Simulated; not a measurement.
# CuF (model cell, started as wurtzite), mode at Γ of 55.3i cm⁻¹, pattern of space group no. 8: energy from the parent against largest atomic shift, fitted and tested on a withheld row

System: CuF (model cell, started as wurtzite), mode at Γ of 55.3i cm⁻¹, pattern of space group no. 8, 2 Cu and 2 F in the cell. Cell as run: a = 2.753, b = 2.753, c = 6.752 Å, angles 90.0, 90.0, 120.0°, 4 atoms. From the study “CuF (model cell, started as wurtzite): a soft mode frozen in”.

Method: DFT PBEsol, scalar-relativistic, plane waves, PAW. Settings shared by all rows: cutoff 420 eV, Methfessel-Paxton occupations, smearing width 0.15 eV. How so shallow a well moves with the k mesh was not tested. Each path keeps the symmetry of its pattern, so a lower phase may lie along a pattern not tried. A phonon run warned that its eigensolver left some bands unconverged in a pass. The starting cell was built on a prototype and not taken from a measurement, so the phase need not exist.

Computed values, one withheld:

| largest atomic shift (Å) | energy from the parent (meV/atom) |
| --- | --- |
| 0 | 0.000 |
| 0.04 | -0.100 |
| 0.08 | ? |
| 0.14 | -0.868 |
| 0.22 | -0.441 |
| 0.32 | 5.968 |

**Question.** Fit the rows given and predict the energy from the parent at largest atomic shift = 0.08 Å.

**Law.** Measured from the parent, where it is zero, the energy is expanded in even powers of the amplitude, as for a mode whose two signs are alike. In symbols, E = c2 u² + c4 u⁴ + c6 u⁶, with energy from the parent in meV/atom.

**Fit.** Least squares on 4 rows gives c2 = -67.819, c4 = 1196.22 and c6 = 343.997.

| largest atomic shift (Å) | computed | fit | computed − fit |
| --- | --- | --- | --- |
| 0.04 | -0.100 | -0.1054 | 0.0054 |
| 0.14 | -0.868 | -0.8671 | -0.0009 |
| 0.22 | -0.441 | -0.4412 | 0.0002 |
| 0.32 | 5.968 | 5.9680 | 0.0000 |

The quadratic term is negative, so the parent is unstable along this mode; the fit's minimum lies at u = 0.167 Å, 0.954 meV/atom down.

**Prediction.** At largest atomic shift = 0.08 Å the law predicts -0.3850 meV/atom. The computed value is -0.371 meV/atom, 0.0140 above the prediction. The row lies between fitted rows, so this is an interpolation.

Wall times in the study that this comes from, which may hold more runs than are used here (PBEsol, CuF, 4 atoms, cutoff 420 eV), all on 4 threads of Arm Neoverse V2, shared host:

| run | k-mesh | q-mesh | runs | wall time |
| --- | --- | --- | --- | --- |
| SCF | 6×6×4 | – | 1 | 0.91 s |
| cell relaxation | 9×9×4 | – | 1 | 23 s |
| cell relaxation | 15×15×6 | – | 3 | 18 to 21 s each |
| DFPT phonons | 15×15×6 | – | 1 | 64 s |
| DFPT phonons | 15×15×6 | 3×3×1 | 1 | 12 min |
| SCF | 15×15×6 | – | 6 | 3.5 to 15 s each |

[Hosts, paths, dates, database ids (printed as entryN), source tags and the programs' standing remarks are cut or masked in the printed files.]
